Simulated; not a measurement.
# Electron–phonon scattering in ZnNi in the L10 ordering, part 2 of 4

How good a conductor is ZnNi in the L10 ordering when only phonons scatter, and how much computing does the answer need?

DFT PBEsol, scalar-relativistic, plane waves, PAW.

So far. Step 2 (Rough relaxation): The largest force is now zero by symmetry and the largest stress component 0.061 GPa. Step 3 (Relaxation): The largest force is now zero by symmetry and the largest stress component 0.0096 GPa. The relaxed cell has a = 2.659, c = 3.244 Å (conventional setting).

The structure was built from a prototype and need not be the compound's stable phase.

**4. Tight relaxation**

No force is left; the cell is relaxed once more with another smearing and tight thresholds.

Contents of input.yaml:

```yaml
crystal:
  lattice:
    - [2.6586659603, 0.0, 0.0]
    - [0.0, 2.6586659603, 0.0]
    - [0.0, 0.0, 3.2443624293]
  atoms:
    - { symbol: Ni, position: [0.0, 0.0, 0.0] }
    - { symbol: Zn, position: [0.5, 0.5, 0.5] }
kpoints:
  mp_grid: { grid: [12, 12, 10] }
hamiltonian:
  xc: pbesol
scf:
  occupations: { method: methfessel_paxton, width: 0.2 }
output:
  forces: true
  stress: true
  eigenvalues: true
relax:
  adjacent_minimum: "off"
  f_tol: 0.001
  max_steps: 60
  cell: { stress_tol: 0.01 }
```

Launch:

```console
> dft run input.yaml --threads 4 --pin off --max-ram 8192MiB --backend cpu --events-out ev --progress --plain --runs-dir out
```

Numbers of over 12 decimals in the logs are rounded to 6 here.

What it wrote:

```text
[the first part of the log is left out]
  E_xc         = -222.291656
  E_vxc        = -164.593881  (∫ρ·V_xc dr)
  E_paw        = -3385.199550  (= ΣΔE_a)
  E_vpaw       = -919.130555  (= ΣTr[D̂ρ^β])
  E_aug_tail   = 0.000166  (compensation charges beyond the density's cutoff)
  E_ewald      = -4238.958785
  E_core_change = 0.994644  (= ΣΔE_core)
  E_smearing   = 0.002586  (= −TS)
  E_closure    = -0.000000  (closes the sum)
  Σ components = -9086.427447   (vs F -9086.427447, Δ=0.00e0)
[...]
--- Stress (GPa, compression-positive) ---
        0.000933       0.000000       0.000000
        0.000000       0.000933       0.000000
        0.000000       0.000000       0.000454
  P = ⅓ Tr σ = 0.0008 GPa (0.008 kbar)
--- Band table (eV; the first three rows and the last of 168) ---
[...]
--- Relaxed structure (3 steps of the walk, 3 accepted, 1 SCFs on fresh bases) ---
[...]
cell:  # Å, volume = 22.9292 Å³
    - [2.658521, 0, 0.0]
    - [0, 2.658521, 0.0]
    - [0.0, 0.0, 3.244210]
  atoms:
    - { symbol: Ni, position: [0, 0, 0.0] }
    - { symbol: Zn, position: [0.5, 0.5, 0.5] }
```

It took 5.2 s on 4 threads of Intel Xeon Platinum 8259CL at 2.50GHz (Skylake/Cascade Lake), shared host; peak memory 0.47 GiB; 18 s of CPU time.

Little changed from the start: no atom moved by 0.005 Å and no cell edge by 0.1 %.

This step gave:

```yaml
pressure: 7.73e-4 GPa
volume_per_atom: 11.46 Å³
```

The largest force is now zero by symmetry and the largest stress component 9.3e-4 GPa, small enough for phonons.

**5. Phonons by linear response: q 2×2×2, k 6×6×6**

Before any scattering is computed, the phonons show whether the structure is a minimum.

Contents of input.yaml:

```yaml
crystal:
  lattice:
    - [2.6585208629, 0.0, 0.0]
    - [0.0, 2.6585208629, 0.0]
    - [0.0, 0.0, 3.2442095163]
  atoms:
    - { symbol: Ni, position: [0.0, 0.0, 0.0] }
    - { symbol: Zn, position: [0.5, 0.5, 0.5] }
kpoints:
  mp_grid: { grid: [6, 6, 6] }
hamiltonian:
  xc: pbesol
scf:
  occupations: { method: methfessel_paxton, width: 0.2 }
output:
  eigenvalues: true
phonons:
  method: dfpt
  qmesh: [2, 2, 2]
  temperatures: { t_max: 1000, t_step: 50 }
  qpath:
    path:
      - [[0.0, 0.0, 0.0], [0.0, 0.5, 0.0], [0.5, 0.5, 0.0], [0.0, 0.0, 0.0], [0.0, 0.0, 0.5], [0.0, 0.5, 0.5], [0.5, 0.5, 0.5], [0.0, 0.0, 0.5]]
      - [[0.0, 0.5, 0.0], [0.0, 0.5, 0.5]]
      - [[0.5, 0.5, 0.0], [0.5, 0.5, 0.5]]
    npoints: 10
```

What it wrote:

```text
[...]
Crystal: 2 atoms, lattice volume = 22.929 Å³
Basis set: ecut = 420 eV, 455 PW (Γ), exchange–correlation on 36×36×48 points (8 copies of the dense FFT grid, shifted against one another)
Bands: 19, of which v1, the nominal top of the filled ones, is band 15 counted from 1 (14 counted from 0)
Symmetry: 16 space group operations
k-points: 40 of 216
[...]
SCF iter   1: F=—  HF=-9086.427420 eV  |F-HF|=—  |Δ(HF+E_count)|=         —  Δρ=2.53e-2  dr2=9.00e-2  ethr=1.77e-3  ⟨swp⟩=4.9  Hψ=3252  notcnv=0
[...]
SCF iter   8: F=-9086.415328 eV  HF=-9086.415328 eV  |F-HF|=3.64e-12  |Δ(HF+E_count)|=  6.18e-11  S|Δr|=    0.00e0  Δρ=2.42e-7  dr2=5.26e-12  ethr=1.00e-12  ⟨swp⟩=7.2  Hψ=4099  notcnv=0
SCF 1 converged in 8 iterations: F = -9086.415328 eV  dr2 = 5.26e-12
[...]
SCF iter   1: F=—  HF=-9086.415322 eV  |F-HF|=—  |Δ(HF+E_count)|=         —  Δρ=1.20e-6  dr2=1.96e-10  ethr=1.31e-7  ⟨swp⟩=3.1  Hψ=5452  notcnv=0
eigensolver tolerance schedule: the retry pair's looser diagonalisation over-reported the residual by 200661.50 of it (diagonalisation noise at an unbounded share of the residual, at the tolerance the schedule requests for it); recorded, not acted on — ethr = c·dr2/N_el stays at c = 1.0e-1
[...]
SCF iter   2: F=—  HF=-9086.415328 eV  |F-HF|=—  |Δ(HF+E_count)|=   5.41e-6  S|Δr|=    0.00e0  Δρ=1.07e-6  dr2=1.59e-10  ethr=1.00e-12  ⟨swp⟩=3.9  Hψ=2184  notcnv=0
[...]
SCF iter   4: F=-9086.415328 eV  HF=-9086.415328 eV  |F-HF|=1.82e-12  |Δ(HF+E_count)|=  7.28e-12  S|Δr|=    0.00e0  Δρ=7.91e-8  dr2=9.55e-13  ethr=1.00e-12  ⟨swp⟩=2.4  Hψ=2416  notcnv=0
SCF 2 converged in 4 iterations: F = -9086.415328 eV  dr2 = 9.55e-13
phonons: the bands overlap, so this run is a metal and interpolates without the dipole-dipole term. If the crystal is really an insulator or semiconductor, its LO-TO splitting is missing
NSCF: frozen V_eff on 40 k-points
WARN: eigensolver did not converge (k=13): 1 band(s) unlocked after 20 sweeps at ethr=1.02e-12 eV (storage-precision floor; scheduled 1.00e-12 eV) (lowest unlocked band 18, counted from 0; max residual 2.54e-6 eV among the unlocked bands, 2.54e-6 eV over every band; other slots of this pass that fall short are told together in one closing line; warning suppressed until the next SCF loop or pass starts)
WARN: eigensolver did not converge in 2 slots of this pass, the one above among them; of largest residual over every band (k=15): 1 band(s) unlocked (lowest unlocked band 18, counted from 0; max residual 1.19e-5 eV among the unlocked bands, 1.19e-5 eV over every band); of lowest unlocked band (k=13): band 18
[...]
DFPT response loops at q = (0, 0, 0) (fractional): preconditioner auto → Kerker (q_TF=auto, 2.853 Å⁻¹) (partly filled bands, converged f_vac=0.000); β = 1.00, the filter's whole step (`scf.mixing.beta` (0.50) is not read by the response loops under this deck's `scf.mixing.preconditioner`; to damp them name `kerker` or `kerker_dos`, under which they read `scf.mixing.beta`, and type it under 1.00, their step now; both keys bind the ground state too); Broyden in place of MSR1
[...]
SCF converged after 8 iterations
Stability not checked: this state was not tested for a lower state beside it, because cold or Methfessel-Paxton smearing, or corrected tetrahedra, fill the levels in a way that the test cannot read (fill_not_monotonic; see scf.lower_state_search)
Free energy (F): -9086.415328 eV
[...]
Internal energy: -9086.417168 eV  (E = F + TS)
E sigma→0 (E₀):  -9086.415788 eV
Entropy (-TS):   0.001840 eV (0.920 meV/atom)
Fermi energy:    15.806620 eV
[...]
--- Band table (eV; the first three rows and the last of 40) ---
  k-point 0: bands = [... 11 lower, 13.5849, 14.9251, 14.9251, 15.1937, 18.8784, 25.1617, 25.9175, 25.9175]
  k-point 1: bands = [... 11 lower, 13.3429, 14.8004, 14.8004, 15.1828, 16.9181, 26.5595, 26.5595, 27.9709]
  k-point 2: bands = [... 11 lower, 13.2386, 14.5664, 14.5664, 15.1000, 15.1610, 28.3138, 28.3138, 31.3402]
  k-point 39: bands = [... 11 lower, 12.6097, 15.0164, 15.6136, 21.3497, 21.3790, 21.3790, 21.4225, 21.4225]
--- Phonons (Γ-DFPT): 4 representative perturbations + reference (Σ response iterations 15) ---
  ASR residual: 9.034e-5 → 0.000e0 eV/Å²; symmetrization residual: 6.622e-6 eV/Å²
  ASR residual per site (eV/Å²): 9.03e-5 2.11e-5
  Γ frequencies (cm⁻¹): 0.00 0.00 0.00 220.78 220.78 268.70
--- Phonons (arbitrary-q DFPT): 6 irreducible q on the 2×2×2 mesh ---
  q = [0.0000, 0.0000, 0.0000] (star 1, of the zone-centre solve; hermiticity 1.61e-6, symmetrization 1.32e-12): -0.00 -0.00 0.00 220.78 220.78 268.70
  q = [0.0000, 0.0000, -0.5000] (star 1, 4 solved perturbations in 208 linear systems a pass and spin channel, the states on 64 of 216 k-point pairs; hermiticity 8.15e-14, symmetrization 7.71e-13): 157.40 157.40 164.34 164.34 193.13 216.28
  q = [0.0000, -0.5000, 0.0000] (star 2, 6 solved perturbations on 64 of 216 k-point pairs; hermiticity 5.68e-14, symmetrization 3.51e-14): 154.55 167.16 186.72 200.92 213.73 231.50
[...]
sum rule: each row above includes the acoustic sum rule's correction from the zone centre's row sums; it moved no ω² by more than (0.65 cm⁻¹)²
  mesh force constants: q→R imaginary residual 2.89e-17; ASR residual 9.034e-5 → 0.000e0 eV/Å²; symmetrization residual 3.553e-15 eV/Å²
  interpolated dispersion: 93 rows × 6 modes
  density of states and harmonic sums: on the 24×24×20 q-mesh, interpolated from the force constants of a 2×2×2 supercell (no non-analytic term)
  largest difference from the sums on the solved wave vectors: F 6.53e-2 eV, S 9.76e-5 and C_V 3.23e-5 eV/K
  zero-point energy: 0.068051 eV/cell   skipped modes (ω ≤ 0): 3   left out of the sums: 4.34e-5 of the cell's modes: C_V's classical limit lies that fraction below 3 k_B per atom; for a crystal, a wire or a layer, F and S can be off by more, and a phonons.interpolated_qmesh denser along its periods is the remedy for the sampling
```

Elapsed: 21 s, on 4 threads; peak memory 0.54 GiB; 72 s of CPU time.

In the SCF lines HF is the Harris–Foulkes energy and dr2 the Hartree energy of the density residual, in eV; the loop may stop once dr2 is under the threshold and the program's other checks hold. Hψ counts applications of the Hamiltonian.

Numbers from this step:

- zero point energy: 0.06805 eV/cell
- share of imaginary modes in the plain interpolation between solved wavevectors: 0
- highest frequency, solved or plainly interpolated: 278.9 cm⁻¹
- Debye temperature (second moment): 356 K

Solved on the 2×2×2 mesh alone; all other wavevectors are interpolated. The phonon branches at the labelled points (cm⁻¹):

```tsv
point	branch 1	branch 2	branch 3	branch 4	branch 5	branch 6
Γ	0	0	0	221	221	269
halfway	89	106	140	206	233	250
X	155	167	187	201	214	232
halfway	145	154	183	213	246	252
M	141	141	178	225	272	272
halfway	105	140	188	195	238	250
Γ	0	0	0	221	221	269
halfway	89	89	116	206	206	254
Z	157	157	164	164	193	216
halfway	109	116	154	169	247	252
R	48	96	151	174	273	279
halfway	115	134	185	191	254	258
A	189	191	206	206	214	214
halfway	106	112	188	189	246	250
Z	157	157	164	164	193	216
jump to X	155	167	187	201	214	232
halfway	116	144	153	170	255	264
R	48	96	151	174	273	279
jump to M	141	141	178	225	272	272
halfway	162	162	184	208	254	254
A	189	191	206	206	214	214
```

The phonon branches as a text plot (rows in cm⁻¹):

```
    273 |*          ***      *         ****               ***
    261 | **      **  ***  ** **      *   **             **  *
    250 |        **      **     *    *     *      **    **    *
    238 |   ******     * **         *       *   ** **  **      *
    227 |*** *  *   *****  **    * **        * **   ***     *
    215 |***  ** ***       *****  **          ***    * *     *  *
    203 |   * ***         *     *           ******    *       ***
    192 |    * *         *        *        *  *   *    *       **
    180 |    ** ******* *        *       ***   *   **  *    ****
    169 |     ***      *         ******** *  *      ********
    157 |   *  ***    * * *       ********  *   *     ******  *
    145 |    **  *****   *         *        *    *   **  *  **
    134 |             **        **  *      *     *   *
    122 |   **          * *                         *    **
    110 |  **            *      *    *    **      **
     99 |                      *      ****                 *
     87 |  *              **
     76 |  *                   *      *   *               *
     64 | *                *           * *
     52 |                  *  *         *                  *
     41 | *                 * *
     29 |*                  *
     17 |*
      6 |                    *
         Γ     X     M       Γ    Z     R     A       Z|X  R|M  A
```

Lowest modes at the softest wavevector of the mesh. Modes at q = (0.000, 0.500, 0.500), with each element's share of the kinetic energy:

```tsv
mode	frequency (cm⁻¹)	Ni %	Zn %
1	47.7	46	54
2	96.3	59	41
3	151.2	0	100
4	173.9	100	0
5	273.1	54	46
6	278.9	41	59
```

Displacements in mode 1 (47.7 cm⁻¹), the largest set to 1, in the home cell:
```
Ni1  0.00 -0.98  0.00
Zn2  0.00  0.00 -1.00
```

Displacements in mode 6 (278.9 cm⁻¹), the largest set to 1, in the home cell:
```
Ni1  0.00  0.00  0.88
Zn2  0.00 -1.00  0.00
```

Among the solved wavevectors the lowest mode, translations apart, is 47.7 cm⁻¹, so these are real on this k mesh.

**6. Resistivity: q 2×2×2, k 6×6×6, scattering 12×12×8**

A first run on coarse meshes.

Changes to input.yaml since step 5:

```diff
@@ -26 +26,5 @@
     npoints: 10
+  electrical_resistivity:
+    mesh: [12, 12, 8]
+    temperatures: [20.0, 50.0, 77.0, 100.0, 150.0, 200.0, 300.0, 400.0, 600.0, 800.0]
+  electron_occupations: "off"
```

What it wrote:

```text
[...]
Crystal: 2 atoms, lattice volume = 22.929 Å³
Basis set: ecut = 420 eV, 455 PW (Γ), exchange–correlation on 36×36×48 points (8 copies of the dense FFT grid, shifted against one another)
Bands: 19, of which v1, the nominal top of the filled ones, is band 15 counted from 1 (14 counted from 0)
Symmetry: 16 space group operations
k-points: 40 of 216
[...]
SCF iter   1: F=—  HF=-9086.427420 eV  |F-HF|=—  |Δ(HF+E_count)|=         —  Δρ=2.53e-2  dr2=9.00e-2  ethr=1.77e-3  ⟨swp⟩=4.9  Hψ=3252  notcnv=0
[...]
SCF iter   8: F=-9086.415328 eV  HF=-9086.415328 eV  |F-HF|=3.64e-12  |Δ(HF+E_count)|=  6.18e-11  S|Δr|=    0.00e0  Δρ=2.42e-7  dr2=5.26e-12  ethr=1.00e-12  ⟨swp⟩=7.2  Hψ=4099  notcnv=0
SCF 1 converged in 8 iterations: F = -9086.415328 eV  dr2 = 5.26e-12
[...]
SCF iter   4: F=-9086.415328 eV  HF=-9086.415328 eV  |F-HF|=1.82e-12  |Δ(HF+E_count)|=  7.28e-12  S|Δr|=    0.00e0  Δρ=7.91e-8  dr2=9.55e-13  ethr=1.00e-12  ⟨swp⟩=2.4  Hψ=2416  notcnv=0
SCF 2 converged in 4 iterations: F = -9086.415328 eV  dr2 = 9.55e-13
[...]
SCF iter   1: F=—  HF=-9086.427420 eV  |F-HF|=—  |Δ(HF+E_count)|=         —  Δρ=2.53e-2  dr2=9.00e-2  ethr=1.77e-3  ⟨swp⟩=4.9  Hψ=3252  notcnv=0
[...]
SCF iter   8: F=-9086.415328 eV  HF=-9086.415328 eV  |F-HF|=1.82e-12  |Δ(HF+E_count)|=  7.28e-11  S|Δr|=    0.00e0  Δρ=2.42e-7  dr2=5.26e-12  ethr=1.00e-12  ⟨swp⟩=4.3  Hψ=2470  notcnv=0
SCF 3 converged in 8 iterations: F = -9086.415328 eV  dr2 = 5.26e-12
[...]
SCF converged after 8 iterations
[...]
Free energy (F): -9086.415328 eV
[...]
Internal energy: -9086.417168 eV  (E = F + TS)
E sigma→0 (E₀):  -9086.415788 eV
Entropy (-TS):   0.001840 eV (0.920 meV/atom)
Fermi energy:    15.806620 eV
[...]
--- Band table (eV; the first three rows and the last of 40) ---
  k-point 0: bands = [... 11 lower, 13.5849, 14.9251, 14.9251, 15.1937, 18.8784, 25.1617, 25.9175, 25.9175]
  k-point 1: bands = [... 11 lower, 13.3429, 14.8004, 14.8004, 15.1828, 16.9181, 26.5595, 26.5595, 27.9709]
  k-point 2: bands = [... 11 lower, 13.2386, 14.5664, 14.5664, 15.1000, 15.1610, 28.3138, 28.3138, 31.3402]
  k-point 39: bands = [... 11 lower, 12.6097, 15.0164, 15.6136, 21.3497, 21.3790, 21.3790, 21.4225, 21.4225]
[...]
ASR residual: 9.828e-5 → 0.000e0 eV/Å²; symmetrization residual: 3.065e-7 eV/Å²
  ASR residual per site (eV/Å²): 9.83e-5 3.66e-5
  Γ frequencies (cm⁻¹): 0.00 0.00 0.00 220.78 220.78 268.70
--- Phonons (arbitrary-q DFPT): 6 irreducible q on the 2×2×2 mesh ---
[...]
interpolated dispersion: 93 rows × 6 modes
[...]
--- Electrical resistivity: potentials and phonons of a 2×2×2 supercell ---
  scattering by harmonic phonons alone, with no dipole-dipole term; scattering by other electrons, impurities, surfaces and spin disorder is left out, and so is spin–orbit coupling
  the resistivity is that of a variational response, whose dependence on the energy is improved iteratively
  at the Fermi level of each mesh (of a tensor a third of its trace):
           mesh   spin    states/(eV spin)  plasma energy (eV)         λ      λ_tr    ħω_log (meV)
        12×12×8                     0.2797              6.1485    0.1248    0.1532          16.789
          6×6×4                     0.2945              5.5601    0.1155    0.1753          17.191
  resistivity on the deck's mesh, µΩ·cm:
     T (K)       trace/3  mesh converged            xx            yy            zz    lowest order   relaxation time
     20.00     3.4861e-3              no     3.7813e-3     3.7813e-3     2.8957e-3       1.2317e-2         4.3968e-3
     50.00     1.8332e-1              no     2.0713e-1     2.0713e-1     1.3571e-1       3.0825e-1         1.7299e-1
     77.00     6.2297e-1              no     7.2075e-1     7.2075e-1     4.2741e-1       8.0414e-1         5.3688e-1
    100.00      1.0743e0              no      1.2552e0      1.2552e0     7.1270e-1        1.2722e0         9.1294e-1
    150.00      2.0568e0              no      2.4217e0      2.4217e0      1.3271e0        2.2920e0          1.7552e0
    200.00      2.9923e0              no      3.5310e0      3.5310e0      1.9148e0        3.2816e0          2.5682e0
    300.00      4.7806e0              no      5.6481e0      5.6481e0      3.0455e0        5.1994e0          4.1255e0
    400.00      6.5234e0              no      7.7079e0      7.7079e0      4.1544e0        7.0809e0          5.6432e0
    600.00      9.9807e0              no      1.1783e1      1.1783e1      6.3764e0        1.0829e1          8.6571e0
    800.00      1.3458e1              no      1.5863e1      1.5863e1      8.6499e0        1.4631e1          1.1699e1
  mean free path at 20 K (of a tensor a third of its trace): 50465 nm by what each carries, 32222 by the Fermi surface alone
  Hall coefficient in a weak field at 20 K (a third of the trace): -7.359e-11 m³/C (as a tensor it moves by 22.0 % between the two finest meshes); by each state's relaxation time: (none: it, or that of a finer mesh, parts from a neighbouring mesh's by over half of the finer one's); by a constant relaxation time: 2.027e-11 m³/C
[...]
the resistivity times a path that all electrons share, by the Fermi surface of the deck's mesh alone (a third of the trace): 1.147e-15 Ω·m²
  not converged in the mesh (λ; λ_tr; the resistivity at 20 K by 86.68 %; the resistivity at 50 K by 113.48 %; the resistivity at 77 K by 106.49 %; the resistivity at 100 K by 101.99 %; the resistivity at 150 K by 98.00 %; the resistivity at 200 K by 96.24 %; the resistivity at 300 K by 94.07 %; the resistivity at 400 K by 92.51 %; the resistivity at 600 K by 90.17 %; the resistivity at 800 K by 88.49 %): between nei [...]
  vibrations of 8 cells: unjudged by the run; compare a larger repeat
  the changes of the potential over all sites missed a rigid shift's by 0.00 % (the site terms' by 0.02 %)
  between the force constants' wavevectors the phonons are obtained by Fourier interpolation alone: phonons.electron_occupations is off
```

Elapsed: 65 s, on 4 threads; peak memory 0.61 GiB; 3.9 min of CPU time.

Numbers from this step:

- resistivity at 300 K: 4.781 μΩ cm, mean of the axes
- coupling constant λ: 0.1248
- density of states at the Fermi level: 0.2797 states/eV a spin and cell
- log mean phonon energy ħω_log: 16.79 meV
- transport coupling constant λ_tr: 0.1436, 0.1436, 0.1723 (xx, yy, zz)
- Drude plasma energy: 5.229, 5.229, 7.663 eV (xx, yy, zz)
- resistivity times mean free path: 13.71, 13.71, 6.997 × 10⁻¹⁶ Ω m² (xx, yy, zz)
- second-moment phonon energy ħω₂: 19.65 meV, from the broadened α²F curve
- coupling λ by branch: 0.0478, 0.0255, 0.0169, 0.0167, 0.00937, 0.00852 (branches by rank of frequency)

Resistivity, by row:

```tsv
T (K)	ρ_xx (μΩ cm)	ρ_yy	ρ_zz	ρ by Ziman's lowest order, mean	ρ by relaxation times, mean	within 2 % of the coarser mesh
20	0.003781	0.003781	0.002896	0.01232	0.004397	no
50	0.2071	0.2071	0.1357	0.3082	0.173	no
77	0.7208	0.7208	0.4274	0.8041	0.5369	no
100	1.255	1.255	0.7127	1.272	0.9129	no
150	2.422	2.422	1.327	2.292	1.755	no
200	3.531	3.531	1.915	3.282	2.568	no
300	5.648	5.648	3.045	5.199	4.125	no
400	7.708	7.708	4.154	7.081	5.643	no
600	11.78	11.78	6.376	10.83	8.657	no
800	15.86	15.86	8.65	14.63	11.7	no
```

Some states were left unconverged by the eigensolver. By its own test the run is not converged in the mesh. λ = 0.125 and 4.78 μΩ cm at 300 K. The run's own test puts 94 % between its two finest meshes on the component of the resistivity at 300 K that moves most, so it is not converged.

(Continued in part 3 of 4.)

[Logs are printed without paths, hosts, clocks, repeated set-up lines and the standing remarks that a program may print on its own settings, such as how far it seeks lower states.]

[Hosts, paths, dates, database ids (printed as entryN), source tags and the programs' standing remarks are cut or masked in the printed files.]
